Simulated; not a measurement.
# Ni(111) / 5.5 Å vacuum / Ni(111): current against voltage, part 2 of 2

Wanted: I(V), the biased transmission and the potential profile of Ni(111) / 5.5 Å vacuum / Ni(111).

unnamed code; plane-wave DFT, PBE, PAW files, collinear spin; density and current solved under bias between two reservoirs (Landauer), atoms on ideal sites.

So far: The structure; Parallel moments.

**2. Parallel moments (continued)**

Hartree potential energy less that at 0 V, planar mean against z:

```
z (Å)  0.2 V (eV)  0.5 V (eV)  1 V (eV)
    2      0.0375      0.0935     0.185
    4      0.0744       0.186     0.371
    6       0.100       0.251     0.500
    8      0.0999       0.250     0.498
   10      0.0998       0.250     0.498
   12      0.0997       0.249     0.497
   14      0.0996       0.249     0.496
   16      0.0995       0.248     0.496
   18      0.0992       0.248     0.494
   20      0.0991       0.248     0.494
   22      0.0990       0.248     0.494
   24      0.0986       0.247     0.494
   26      0.0983       0.247     0.495
   28      0.0980       0.248     0.497
   30      0.0987       0.252     0.505
   32     0.00813      0.0254    0.0777
   34     -0.0927      -0.239    -0.476
   36     -0.0971      -0.245    -0.491
   38     -0.0984      -0.248    -0.494
   40     -0.0989      -0.248    -0.496
   42     -0.0992      -0.249    -0.497
   44     -0.0993      -0.249    -0.497
   46     -0.0994      -0.249    -0.497
   48     -0.0996      -0.249    -0.499
   50     -0.0998      -0.250    -0.501
   52     -0.1000      -0.250    -0.501
   54      -0.100      -0.250    -0.501
   56      -0.100      -0.250    -0.501
   58      -0.101      -0.253    -0.508
   60     -0.0785      -0.197    -0.397
   62     -0.0419      -0.105    -0.213
   64    -0.00466     -0.0122   -0.0261
```

The biased cycles converged, and the potential of a lead differs from one period to the next by at most 21 meV, within some hundredths of an eV as wanted.

By hand: at 1 V the transmission averages 0.0139 per spin between −V/2 and V/2, so I ≈ G0 T V = 7.748×10⁻⁵ S × 0.0139 × 1 V = 1.1e-6 A, against 1.1e-6 A from the program's sum.

**3. Antiparallel moments**

The upper electrode's moments are turned round and all else is kept, so that majority electrons of one side must enter minority states of the other.

Contents of input.yaml:

```yaml
crystal:
  lattice:
    - [2.4918442969, 0.0, 0.0]
    - [-1.2459221485, 2.1580004634, 0.0]
    - [0.0, 0.0, 64.2608116697]
  atoms:
    - { symbol: Ni, position: [0.0, 0.0, 0.108931086], spin: 1.0 }
    - { symbol: Ni, position: [0.3333333333, 0.6666666667, 0.1405924095], spin: 1.0 }
    - { symbol: Ni, position: [0.6666666667, 0.3333333333, 0.172253733], spin: 1.0 }
    - { symbol: Ni, position: [0.0, 0.0, 0.2039150566], spin: 1.0 }
    - { symbol: Ni, position: [0.3333333333, 0.6666666667, 0.2355763801], spin: 1.0 }
    - { symbol: Ni, position: [0.6666666667, 0.3333333333, 0.2672377036], spin: 1.0 }
    - { symbol: Ni, position: [0.0, 0.0, 0.2988990271], spin: 1.0 }
    - { symbol: Ni, position: [0.3333333333, 0.6666666667, 0.3305603507], spin: 1.0 }
    - { symbol: Ni, position: [0.6666666667, 0.3333333333, 0.3622216742], spin: 1.0 }
    - { symbol: Ni, position: [0.0, 0.0, 0.3938829977], spin: 1.0 }
    - { symbol: Ni, position: [0.3333333333, 0.6666666667, 0.4255443213], spin: 1.0 }
    - { symbol: Ni, position: [0.6666666667, 0.3333333333, 0.4572056448], spin: 1.0 }
    - { symbol: Ni, position: [0.3333333333, 0.6666666667, 0.5427943552], spin: -1.0 }
    - { symbol: Ni, position: [0.6666666667, 0.3333333333, 0.5744556787], spin: -1.0 }
    - { symbol: Ni, position: [0.0, 0.0, 0.6061170023], spin: -1.0 }
    - { symbol: Ni, position: [0.3333333333, 0.6666666667, 0.6377783258], spin: -1.0 }
    - { symbol: Ni, position: [0.6666666667, 0.3333333333, 0.6694396493], spin: -1.0 }
    - { symbol: Ni, position: [0.0, 0.0, 0.7011009729], spin: -1.0 }
    - { symbol: Ni, position: [0.3333333333, 0.6666666667, 0.7327622964], spin: -1.0 }
    - { symbol: Ni, position: [0.6666666667, 0.3333333333, 0.7644236199], spin: -1.0 }
    - { symbol: Ni, position: [0.0, 0.0, 0.7960849434], spin: -1.0 }
    - { symbol: Ni, position: [0.3333333333, 0.6666666667, 0.827746267], spin: -1.0 }
    - { symbol: Ni, position: [0.6666666667, 0.3333333333, 0.8594075905], spin: -1.0 }
    - { symbol: Ni, position: [0.0, 0.0, 0.891068914], spin: -1.0 }
magnetization:
  spin_polarized: true
kpoints:
  mp_grid: { grid: [9, 9, 1] }
hamiltonian:
  xc: pbe
scf:
  occupations: { method: fermi_dirac, width: 0.1 }
  max_iter: 80
output:
  current_voltage:
    leads: [[5, 6], [17, 18]]
    bias: [0.2, 0.5, 1.0]
    kmesh: [24, 24]
    de: 0.036
    electrode_ends: [11, 12]
  write_potential: true
  write_density: true
  volumetric_format: npy
```

Command:

```sh
$ dft run input.yaml --threads 4 --pin off --max-ram 15360MiB --backend cpu --events-out ev --progress --plain --runs-dir out
```

Numbers of over 12 decimals in the logs are rounded to 6 here.

The program printed:

```text
[...]
Crystal: 24 atoms, lattice volume = 345.556 Å³
Basis set: ecut = 420 eV, 6509 PW (Γ)
Bands: 274, of which v1, the nominal top of the filled ones, is band 216 counted from 1 (215 counted from 0)
Symmetry: 6 space group operations
[...]
k-points: 12 of 81 (time reversal used)
[...]
Starting moments: Σ|m| = 24 μB on 24 of 24 sites
Starting magnetic order: antiferromagnet; an inversion exchanges its spin sublattices: spin-degenerate at every k-point
[...]
SCF iter   1: F=—  HF=-140132.047223 eV  |F-HF|=—  |Δ(HF+E_count)|=         —  Δρ=3.48e-2 (↑3.48e-2 ↓3.48e-2)  dr2=2.08e1  dr2_m=4.02e-1  M=-0.000 μB ∫|m|=22.479 μB  β_m=0.30  ethr=3.10e-3  ⟨swp⟩=5.8  Hψ=24582  notcnv=0  defer=599
[...]
SCF iter  18: F=-140151.362474 eV  HF=-140151.362474 eV  |F-HF|=3.73e-8  |Δ(HF+E_count)|=   1.73e-8  Δρ=1.98e-6 (↑1.98e-6 ↓1.98e-6)  dr2=4.64e-8  dr2_m=2.33e-9  M=0.000 μB ∫|m|=16.568 μB  ethr=6.86e-12  ⟨swp⟩=12.0  Hψ=36603  notcnv=0
SCF 1 converged in 18 iterations: F = -140151.362474 eV  dr2 = 4.64e-8
[...]
bias +0 V, iteration  1: dr2 1.10e-1 eV, mean Fermi level 12.5304 eV
bias +0 V, iteration  2: dr2 4.29e-2 eV, mean Fermi level 12.5309 eV
bias +0 V, iteration  3: dr2 5.44e-3 eV, mean Fermi level 12.5307 eV
bias +0 V, iteration  4: dr2 1.28e-2 eV, mean Fermi level 12.5311 eV
bias +0 V, iteration  5: dr2 2.81e-2 eV, mean Fermi level 12.5317 eV
bias +0 V, iteration  6: dr2 8.18e-4 eV, mean Fermi level 12.5322 eV
bias +0 V, iteration  7: dr2 3.63e-4 eV, mean Fermi level 12.5317 eV
bias +0 V, iteration  8: dr2 1.57e-3 eV, mean Fermi level 12.5320 eV
bias +0 V, iteration  9: dr2 1.83e-4 eV, mean Fermi level 12.5307 eV
bias +0 V, iteration 10: dr2 4.64e-4 eV, mean Fermi level 12.5316 eV
bias +0 V, iteration 11: dr2 3.43e-4 eV, mean Fermi level 12.5307 eV
bias +0 V, iteration 12: dr2 6.88e-5 eV, mean Fermi level 12.5316 eV
bias +0 V, iteration 13: dr2 1.75e-5 eV, mean Fermi level 12.5310 eV
bias +0 V, iteration 14: dr2 1.40e-5 eV, mean Fermi level 12.5311 eV
bias +0 V, iteration 15: dr2 1.08e-5 eV, mean Fermi level 12.5309 eV
bias +0 V, iteration 16: dr2 2.44e-6 eV, mean Fermi level 12.5310 eV
bias +0 V, iteration 17: dr2 1.04e-6 eV, mean Fermi level 12.5310 eV
bias +0 V, iteration 18: dr2 6.90e-7 eV, mean Fermi level 12.5310 eV
bias +0 V, iteration 19: dr2 5.89e-7 eV, mean Fermi level 12.5310 eV
bias +0 V, iteration 20: dr2 3.29e-7 eV, mean Fermi level 12.5310 eV
bias +0 V, iteration 21: dr2 1.03e-7 eV, mean Fermi level 12.5310 eV
bias +0 V, iteration 22: dr2 9.32e-8 eV, mean Fermi level 12.5310 eV
bias +0.2 V, iteration  1: dr2 5.26e2 eV, mean Fermi level 12.5288 eV
bias +0.2 V, iteration  2: dr2 3.07e2 eV, mean Fermi level 12.5304 eV
bias +0.2 V, iteration  3: dr2 5.32e0 eV, mean Fermi level 12.5297 eV
bias +0.2 V, iteration  4: dr2 1.55e0 eV, mean Fermi level 12.5250 eV
bias +0.2 V, iteration  5: dr2 1.28e0 eV, mean Fermi level 12.5342 eV
bias +0.2 V, iteration  6: dr2 4.84e-1 eV, mean Fermi level 12.5314 eV
bias +0.2 V, iteration  7: dr2 2.11e-2 eV, mean Fermi level 12.5312 eV
bias +0.2 V, iteration  8: dr2 1.61e-1 eV, mean Fermi level 12.5301 eV
bias +0.2 V, iteration  9: dr2 7.92e-3 eV, mean Fermi level 12.5325 eV
bias +0.2 V, iteration 10: dr2 6.92e-3 eV, mean Fermi level 12.5303 eV
bias +0.2 V, iteration 11: dr2 1.22e-3 eV, mean Fermi level 12.5312 eV
bias +0.2 V, iteration 12: dr2 5.78e-4 eV, mean Fermi level 12.5307 eV
bias +0.2 V, iteration 13: dr2 4.55e-3 eV, mean Fermi level 12.5310 eV
bias +0.2 V, iteration 14: dr2 8.04e-4 eV, mean Fermi level 12.5306 eV
bias +0.2 V, iteration 15: dr2 1.44e-4 eV, mean Fermi level 12.5309 eV
bias +0.2 V, iteration 16: dr2 2.36e-5 eV, mean Fermi level 12.5308 eV
bias +0.2 V, iteration 17: dr2 4.12e-5 eV, mean Fermi level 12.5309 eV
bias +0.2 V, iteration 18: dr2 3.15e-5 eV, mean Fermi level 12.5308 eV
[...]
bias +1 V, iteration 15: dr2 1.67e-5 eV, mean Fermi level 12.5289 eV
bias +1 V, iteration 16: dr2 9.17e-6 eV, mean Fermi level 12.5290 eV
bias +1 V, iteration 17: dr2 1.20e-5 eV, mean Fermi level 12.5290 eV
bias +1 V, iteration 18: dr2 1.21e-5 eV, mean Fermi level 12.5290 eV
bias +1 V, iteration 19: dr2 6.81e-6 eV, mean Fermi level 12.5290 eV
bias +1 V, iteration 20: dr2 3.18e-6 eV, mean Fermi level 12.5290 eV
bias +1 V, iteration 21: dr2 4.59e-7 eV, mean Fermi level 12.5290 eV
bias +1 V, iteration 22: dr2 4.95e-7 eV, mean Fermi level 12.5290 eV
bias +1 V, iteration 23: dr2 1.02e-5 eV, mean Fermi level 12.5290 eV
bias +1 V, iteration 24: dr2 4.70e-7 eV, mean Fermi level 12.5290 eV
bias +1 V, iteration 25: dr2 1.36e-7 eV, mean Fermi level 12.5290 eV
bias +1 V, iteration 26: dr2 2.76e-8 eV, mean Fermi level 12.5290 eV
transmission: 410 of 4026 steps passed
transmission: 806 of 4026 steps passed
[...]
transmission: 4026 of 4026 steps passed
[...]
SCF converged after 18 iterations
Magnetization: 0.0000 μB (216.0000 up, 216.0000 down)
Absolute magnetization: 16.5865 μB (∫|ρ↑−ρ↓|, with the PAW one-centre terms)
[...]
Per-site moments (μB) at R_I (Å): [(0.675062, 1.027886), (0.668676, 1.027886), (0.626937, 1.027886), (0.612701, 1.027886), (0.615698, 1.027886), (0.618302, 1.027886), (0.618417, 1.027886), (0.615833, 1.027886), (0.612580, 1.027886), (0.626546, 1.027886), (0.668364, 1.027886), (0.674500, 1.027886), (-0.674500, 1.027886), (-0.668364, 1.027886), (-0.626546, 1.027886), (-0.612580, 1.027886), (-0.615833, 1.027886), (-0.618417, 1.027886), (-0.618302, 1.027886), (-0.615698, 1.027886), (-0.612701, 1.027886), (-0.626937, 1.027886), (-0.668676, 1.027886), (-0.675061, 1.027886)]
Free energy (F): -140151.362474 eV
[...]
Internal energy: -140150.024221 eV  (E = F + TS)
E sigma→0 (E₀):  -140150.693348 eV
Entropy (-TS):   -1.338253 eV (-55.761 meV/atom)
Fermi energy:    12.528584 eV
[...]
--- Band table (eV; the first three rows and the last of 24) ---
  k-point 0 ↑: bands = [... 212 lower, 11.8546, 11.8546, 11.8624, 11.8624, 11.8740, 11.8740, 11.9144, 11.9144, ... 54 higher]
  k-point 1 ↑: bands = [... 212 lower, 11.7728, 11.8297, 11.8332, 11.8628, 11.8663, 11.9161, 11.9251, 11.9355, ... 54 higher]
  k-point 2 ↑: bands = [... 212 lower, 11.8780, 11.8870, 11.9264, 11.9482, 11.9989, 12.0005, 12.0633, 12.0711, ... 54 higher]
  k-point 11 ↓: bands = [... 212 lower, 12.6107, 12.6495, 12.6495, 12.6546, 17.2250, 17.2284, 17.2285, 17.2856, ... 54 higher]
--- Current–voltage curve ---
[...]
electrodes : end at 29.38 and 34.88 Å
  density    : 291 bands, filled at a thermal energy of 1.000e-1 eV; current at 300 K
[...]
+0.2     1.7450e-7           1.6000e-7            1.7453e-7      7.6780e-10     +0.199           1.87e-3           20.6   23
[...]
At 0 V the conductance is 8.9056e-7 S, 1.6561e13 S/m².
```

Wall time 50 min (4 threads of Arm Neoverse V1, shared host); peak memory 3.6 GiB.

This step gave:

| Property | Result |
| --- | --- |
| free energy | -140151.3625 eV |
| energy at zero smearing | -140150.6933 eV |
| conductance at 0 V | 1.66e13 S/m² |
| conductance at 0 V per cell | 0.01149 G₀ |
| current at 0.2 V | 1.75e-7 A |
| voltage drop at 0.2 V | 0.1990 V |
| current at 0.5 V | 4.76e-7 A |
| voltage drop at 0.5 V | 0.4978 V |
| current at 1 V | 1.09e-6 A |
| voltage drop at 1 V | 0.9945 V |
| I/V at the lowest positive bias, per cell | 0.01126 G₀ |

Cell area 5.377 Å². Current through one cell against bias:

```csv
bias (V),I (μA),current ampere up (μA),current_ampere down (μA)
0.000,0,0,0
0.200,0.175,0.0843,0.0902
0.500,0.476,0.212,0.264
1.000,1.09,0.434,0.659
```

Curves for up to five of the biases; the window between the two Fermi levels is ±V/2. The transmission per spin, zone mean, spin up by energy, zero at the mean Fermi level; read off at these points:

```
energy (eV)     0 V    0.2 V    0.5 V      1 V
     -0.792       -        -        -   0.0195
     -0.684       -        -        -   0.0187
     -0.576       -        -        -   0.0193
     -0.468       -        -   0.0136  0.00953
     -0.324       -   0.0107  0.00867   0.0122
     -0.216  0.0114  0.00968  0.00867  0.00908
     -0.108  0.0110   0.0101  0.00919  0.00903
      0.000  0.0115   0.0112  0.00999   0.0103
      0.108  0.0128   0.0117   0.0122  0.00922
      0.216  0.0107   0.0138   0.0153   0.0109
      0.324       -   0.0125   0.0125   0.0131
      0.468       -        -   0.0162   0.0164
      0.576       -        -        -   0.0162
      0.684       -        -        -   0.0141
      0.792       -        -        -   0.0168
```

Curves for up to five of the biases; the window between the two Fermi levels is ±V/2. Table of transmission per spin, zone mean, spin down by energy, zero at the mean Fermi level; read off at these points:

```csv
energy (eV),0 V,0.2 V,0.5 V,1 V
-0.792,-,-,-,0.00560
-0.720,-,-,-,0.00344
-0.648,-,-,-,0.00502
-0.540,-,-,0.0134,0.0123
-0.468,-,-,0.0162,0.0185
-0.396,-,-,0.0218,0.0280
-0.324,-,0.0160,0.0139,0.0190
-0.252,0.0117,0.0159,0.0130,0.0182
-0.144,0.0103,0.0137,0.0163,0.0244
-0.072,0.0111,0.0112,0.0111,0.0153
0.000,0.0115,0.0119,0.0123,0.0148
0.072,0.0122,0.0110,0.0116,0.0154
0.108,0.0128,0.0113,0.0119,0.0145
0.144,0.0122,0.0115,0.0127,0.0132
0.252,0.0112,0.0104,0.0138,0.0160
0.324,-,0.0126,0.0149,0.0131
0.396,-,-,0.0134,0.0133
0.468,-,-,0.0134,0.0141
0.540,-,-,0.0150,0.0150
0.648,-,-,-,0.0144
0.720,-,-,-,0.0175
0.792,-,-,-,0.0127
```

Open channels of the leads at 0 V, zone mean against energy, zero at the Fermi level:

```csv
energy (eV),channels left up,channels_left down,channels right up,channels_right down
-0.288,0.536,1.57,1.57,0.536
-0.252,0.557,1.58,1.58,0.557
-0.216,0.578,1.45,1.45,0.578
-0.180,0.578,1.49,1.49,0.578
-0.144,0.578,1.56,1.56,0.578
-0.108,0.599,1.70,1.70,0.599
-0.072,0.599,1.65,1.65,0.599
-0.036,0.620,1.71,1.71,0.620
0.000,0.630,1.78,1.78,0.630
0.036,0.651,1.71,1.71,0.651
0.072,0.651,1.80,1.80,0.651
0.108,0.651,1.96,1.96,0.651
0.144,0.651,1.93,1.93,0.651
0.180,0.641,1.58,1.58,0.641
0.216,0.661,1.30,1.30,0.661
0.252,0.661,1.09,1.09,0.661
0.288,0.661,1.09,1.09,0.661
```

Table of Hartree potential energy less that at 0 V, planar mean by z:

```csv
z (Å),0.2 V (eV),0.5 V (eV),1 V (eV)
2,0.0376,0.0937,0.186
4,0.0745,0.186,0.371
6,0.100,0.251,0.500
8,0.0999,0.250,0.499
10,0.0998,0.250,0.498
12,0.0997,0.249,0.497
14,0.0996,0.249,0.497
16,0.0995,0.248,0.496
18,0.0993,0.248,0.495
20,0.0991,0.248,0.494
22,0.0990,0.248,0.494
24,0.0986,0.247,0.494
26,0.0983,0.247,0.495
28,0.0980,0.248,0.497
30,0.0987,0.253,0.504
32,0.00849,0.0267,0.0758
34,-0.0926,-0.238,-0.477
36,-0.0972,-0.246,-0.491
38,-0.0985,-0.248,-0.495
40,-0.0991,-0.249,-0.497
42,-0.0994,-0.249,-0.497
44,-0.0994,-0.249,-0.497
46,-0.0996,-0.249,-0.498
48,-0.0997,-0.249,-0.499
50,-0.0999,-0.250,-0.500
52,-0.100,-0.250,-0.501
54,-0.100,-0.250,-0.501
56,-0.100,-0.250,-0.501
58,-0.101,-0.253,-0.507
60,-0.0785,-0.197,-0.396
62,-0.0418,-0.105,-0.212
64,-0.00456,-0.0120,-0.0255
```

The conductance at 0 V is 1.7e13 S/m², 13 % under the 1.9e13 S/m² of the last finished run.

**4. Magnetoresistance at zero bias**

This step: plane-wave DFT, PBE, PAW files, collinear spin; density and current solved under bias between two reservoirs (Landauer), atoms on ideal sites; (parallel - antiparallel) / antiparallel.

Numbers from this step:

```
parallel                 : 1.89e13
antiparallel             : 1.66e13
tunnel magnetoresistance : 14.40 %
```

The parallel state passes 1.14 times what the antiparallel one does.

**5. Magnetoresistance at 0.2 V**

This step gave:

| Quantity | Value |
| --- | --- |
| parallel | 1.94e-7 |
| antiparallel | 1.75e-7 |
| tunnel magnetoresistance | 11.09 % |

The parallel state passes 1.11 times what the antiparallel one does.

**6. Magnetoresistance at 0.5 V**

This step gave:

```
parallel                 : 4.95e-7
antiparallel             : 4.76e-7
tunnel magnetoresistance : 4.119 %
```

The parallel state passes 1.04 times what the antiparallel one does.

**7. Magnetoresistance at 1 V**

This step gave:

```
parallel                 : 1.07e-6
antiparallel             : 1.09e-6
tunnel magnetoresistance : -2.168 %
```

The parallel state passes 0.978 times what the antiparallel one does.

**8. Results**

| Quantity | Value |
| --- | --- |
| conductance at 0 V, parallel moments | 1.9e13 S/m² |
| current density at 0.2 V, parallel moments | 3.60e12 A/m² |
| current density at 0.5 V, parallel moments | 9.21e12 A/m² |
| current density at 1 V, parallel moments | 1.99e13 A/m² |
| voltage drop at 1 V, parallel moments | 0.994 V |
| tunnel magnetoresistance (at zero bias) | 14.4 % |
| tunnel magnetoresistance (of the current at 0.2 V) | 11.1 % |
| tunnel magnetoresistance (of the current at 0.5 V) | 4.12 % |
| tunnel magnetoresistance (of the current at 1 V) | -2.17 % |

With parallel moments the junction passes 2.0e13 A/m² at 1 V and has a conductance of 1.9e13 S/m² at 0 V; the magnetoresistance at zero bias is 14 %. With 0.013 G0 per surface cell the junction is in the tunnelling regime. 99.4 % of the bias falls between the cuts in the two leads at 1 V, the rest at the reservoirs. I/V changes by a factor of 1.1 from 0.2 to 1 V: the curve is close to ohmic. On every other k-point the current of the parallel run differs by up to 12 % (at 0.2 V), so the mesh isn't converged. On every other k-point the current of the antiparallel run differs by up to 10 % (at 0.5 V), so the mesh isn't converged. The magnetoresistance goes from 14 % at zero bias to -2.2 % at the largest bias, changing sign. The currents move by up to 12 % on the half mesh, as much as that, so neither its size nor its sign is settled. Spin flips, magnons and disorder, which lower it in experiments, are absent. One magnetic start was tried for each arrangement, and the two spins conduct in parallel without mixing.

[Logs are printed without paths, hosts, clocks, repeated set-up lines and the standing remarks that a program may print on its own settings, such as how far it seeks lower states.]

[Hosts, paths, dates, database ids (printed as entryN), source tags and the programs' standing remarks are cut or masked in the printed files.]
